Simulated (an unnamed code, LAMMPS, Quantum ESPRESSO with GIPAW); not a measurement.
# Melt-quench, DFT and GIPAW on a model aluminoborosilicate glass

Aim: build a small model, relax it by DFT, and compute the NMR parameters of every atom, sorted by its surroundings. The system is an aluminoborosilicate glass of 41 atoms, Si2Al4B6Ca2Na4O23. Measured values for like units in real glasses exist for 11B in B[4]; they stand at the end.

### 1. Making the glass

A disordered network takes many picoseconds of dynamics to form, which is cheap only with a classical potential.

2 SiO2, 3 B2O3, 2 Al2O3, 2 Na2O and 2 CaO are placed at random in a cube, melted at 3000 K and cooled at 50 K/ps under a pair potential with partial charges, then annealed from 600 K and put through a short minimisation. The parameters are a working set for making starting structures, not a validated force field for this composition.

Input file glass.data:

```
glass

41 atoms
6 atom types

0 8.2229 xlo xhi
0 8.2229 ylo yhi
0 8.2229 zlo zhi

Masses

1 28.085 # Si
2 10.810 # B
3 26.982 # Al
4 40.078 # Ca
5 22.990 # Na
6 15.999 # O

Atoms # charge

1 1 1.8900 3.3991 1.8884 0.5683
2 1 1.8900 6.1120 0.3742 0.5433
3 2 1.4175 4.0694 6.8783 0.2774
4 2 1.4175 4.5505 7.5847 2.5452
5 2 1.4175 6.3785 3.6977 7.6935
6 2 1.4175 1.9506 4.6111 7.0716
7 2 1.4175 7.5941 0.1882 4.9693
8 2 1.4175 1.2069 2.0216 5.0537
9 3 1.4175 4.8754 5.2322 5.1135
10 3 1.4175 4.0810 5.2315 2.1530
11 3 1.4175 3.5298 3.1038 5.6308
12 3 1.4175 1.4512 6.6586 6.3305
13 4 0.9450 7.1626 6.5921 7.4528
14 4 0.9450 0.0279 4.2909 4.8455
15 5 0.4725 6.4378 0.7369 6.2729
16 5 0.4725 5.1353 3.5463 1.7736
17 5 0.4725 4.7557 3.4107 4.3555
18 5 0.4725 2.1067 5.8611 4.2285
19 6 -0.9450 7.2449 4.5814 2.8082
20 6 -0.9450 3.1482 7.9463 3.5489
21 6 -0.9450 3.1150 1.1049 6.2247
22 6 -0.9450 1.7438 7.7880 7.9148
23 6 -0.9450 5.2806 5.6220 8.0017
24 6 -0.9450 0.8363 3.0652 7.1520
[... 14 lines left out ...]
39 6 -0.9450 7.3799 2.6167 3.3039
40 6 -0.9450 1.1130 4.0559 3.2115
41 6 -0.9450 6.3988 4.8837 5.9303
```

Input file in.glass:

```
units metal
atom_style charge
boundary p p p
read_data glass.data
pair_style hybrid/overlay coul/dsf 0.25 8.0 buck 7.0 pedone 4.0
pair_coeff * * coul/dsf
pair_coeff 1 1 pedone 0.0 1.0 1.0 20.0 # short-range wall
pair_coeff 1 2 buck 337.7 0.29 0.0 # Si-B
pair_coeff 1 2 pedone 0.0 1.0 1.0 20.0 # short-range wall
pair_coeff 1 3 pedone 0.0 1.0 1.0 20.0 # short-range wall
pair_coeff 1 4 pedone 0.0 1.0 1.0 20.0 # short-range wall
pair_coeff 1 5 pedone 0.0 1.0 1.0 20.0 # short-range wall
pair_coeff 1 6 buck 50306.1 0.161 46.2978 # Si-O
pair_coeff 1 6 pedone 0.0 1.0 1.0 0.3 # short-range wall
pair_coeff 2 2 buck 484.4 0.35 0.0 # B-B
pair_coeff 2 2 pedone 0.0 1.0 1.0 20.0 # short-range wall
pair_coeff 2 3 pedone 0.0 1.0 1.0 20.0 # short-range wall
pair_coeff 2 4 pedone 0.0 1.0 1.0 20.0 # short-range wall
pair_coeff 2 5 pedone 0.0 1.0 1.0 20.0 # short-range wall
pair_coeff 2 6 buck 206941.81 0.124 35.0018 # B-O
pair_coeff 2 6 pedone 0.0 1.0 1.0 0.3 # short-range wall
pair_coeff 3 3 pedone 0.0 1.0 1.0 20.0 # short-range wall
pair_coeff 3 4 pedone 0.0 1.0 1.0 20.0 # short-range wall
pair_coeff 3 5 pedone 0.0 1.0 1.0 20.0 # short-range wall
pair_coeff 3 6 buck 28538.42 0.172 34.5778 # Al-O
pair_coeff 3 6 pedone 0.0 1.0 1.0 0.3 # short-range wall
pair_coeff 4 4 pedone 0.0 1.0 1.0 20.0 # short-range wall
pair_coeff 4 5 pedone 0.0 1.0 1.0 20.0 # short-range wall
pair_coeff 4 6 buck 155667.7 0.178 42.2597 # Ca-O
pair_coeff 4 6 pedone 0.0 1.0 1.0 0.3 # short-range wall
pair_coeff 5 5 pedone 0.0 1.0 1.0 20.0 # short-range wall
pair_coeff 5 6 buck 120303.8 0.17 0.0 # Na-O
pair_coeff 5 6 pedone 0.0 1.0 1.0 0.3 # short-range wall
pair_coeff 6 6 buck 9022.79 0.265 85.0921 # O-O
pair_coeff 6 6 pedone 0.0 1.0 1.0 30.0 # short-range wall
neigh_modify every 1 delay 0 check yes one 4000
minimize 1e-6 1e-6 300 3000
reset_timestep 0
timestep 0.001
velocity all create 3000 6042 mom yes rot yes
thermo_style custom step temp pe press vol density
thermo 5000
fix 1 all nvt temp 3000 3000 0.1
run 20000
unfix 1
timestep 0.002
thermo 2250
dump 1 all custom 5400 quench.dump id type xs ys zs
dump_modify 1 sort id
fix 2 all nvt temp 3000 300 0.1
run 27000
unfix 2
undump 1
thermo 2500
fix 3 all nvt temp 600 300 0.1
run 15000
unfix 3

minimize 1e-10 1e-8 2000 20000
write_dump all custom final.dump id type xs ys zs modify sort id
```

Command:

```sh
$ lmp -in in.glass -log none -nocite
```

Numbers of over 12 decimals in the logs are rounded to 6 here.

The log of the run:

```text
LAMMPS
  orthogonal box = (0 0 0) to (8.2229 8.2229 8.2229)
  41 atoms
   Step          Temp          E_pair         E_mol          TotEng         Press
         0   0             -89.48261       0             -89.48261       498280.46
       173   0             -368.33175      0             -368.33175     -17333.66
Loop time of 0.22678 on 1 procs for 173 steps with 41 atoms
Minimization stats:
  Stopping criterion = energy tolerance
  Energy initial, next-to-last, final =
     -89.482610  -368.331419331141  -368.331754486623
   Step          Temp          PotEng         Press          Volume        Density
         0   3000          -368.33175      12464.535      556.0003       2.2968317
      5000   2971.9188     -356.30571      32628.24       556.0003       2.2968317
     10000   3084.0578     -353.8589       2504.4884      556.0003       2.2968317
     15000   2578.4164     -354.75668      4884.8586      556.0003       2.2968317
     20000   3618.4773     -354.46993      48696.927      556.0003       2.2968317
Loop time of 6.69991 on 1 procs for 20000 steps with 41 atoms
   Step          Temp          PotEng         Press          Volume        Density
     20000   3618.4773     -354.46993      48696.927      556.0003       2.2968317
     20250   2964.5126     -353.81406     -22359.883      556.0003       2.2968317
     22500   2206.6605     -354.2903      -41346.895      556.0003       2.2968317
     24750   2726.9654     -359.82855      22609.658      556.0003       2.2968317
     27000   2485.0573     -356.3289       20965.361      556.0003       2.2968317
     29250   2240.3624     -359.055       -15849.583      556.0003       2.2968317
     31500   1867.5803     -358.70816      13399.304      556.0003       2.2968317
     33750   1454.005      -365.40414      20390.577      556.0003       2.2968317
     36000   1356.3912     -363.71439      3462.0959      556.0003       2.2968317
     38250   1047.3128     -366.10411      6622.6018      556.0003       2.2968317
     40500   1047.7221     -368.02977     -38017.86       556.0003       2.2968317
     42750   714.74753     -369.73799     -34707.205      556.0003       2.2968317
     45000   581.09818     -370.40817     -38599.441      556.0003       2.2968317
     47000   334.35566     -371.15036     -31477.645      556.0003       2.2968317
Loop time of 6.90346 on 1 procs for 27000 steps with 41 atoms
   Step          Temp          PotEng         Press          Volume        Density
     47000   334.35566     -371.15036     -31477.645      556.0003       2.2968317
     47500   676.99712     -369.56192     -41214.168      556.0003       2.2968317
     50000   553.75121     -370.10541     -49975.663      556.0003       2.2968317
     52500   589.85598     -370.44066     -15231.606      556.0003       2.2968317
     55000   429.13793     -370.14079     -18081.584      556.0003       2.2968317
     57500   319.81699     -370.67371     -44398.489      556.0003       2.2968317
     60000   351.34509     -371.04016     -31929.183      556.0003       2.2968317
     62000   249.02804     -371.42938     -52099.205      556.0003       2.2968317
Loop time of 4.76703 on 1 procs for 15000 steps with 41 atoms
   Step          Temp          PotEng         Press          Volume        Density
     62000   249.02804     -371.42938     -52099.205      556.0003       2.2968317
     62054   249.02804     -373.02642     -41248.269      556.0003       2.2968317
Loop time of 0.0642853 on 1 procs for 54 steps with 41 atoms
Minimization stats:
  Stopping criterion = linesearch alpha is zero
  Energy initial, next-to-last, final =
     -371.429378065273  -373.026415825302  -373.026415825302
```

It took 19 s on 1 thread of Intel Xeon at 2.30GHz, shared host.

[end of part 1 of 4]

[Banner, clock, file and message-heading lines were taken out of the pw.x and gipaw.x logs.]

[Logs are printed without paths, hosts, clocks, repeated set-up lines and the standing remarks that a program may print on its own settings, such as how far it seeks lower states.]

[Hosts, paths, dates, database ids (printed as entryN), source tags and the programs' standing remarks are cut or masked in the printed files.]

[Where a shifted k mesh is named, it is that of the shielding runs; field gradients and relaxations by the unnamed code can have run on the unshifted mesh.]

[This study's Quantum ESPRESSO runs used a patched development version (8.0dev).]
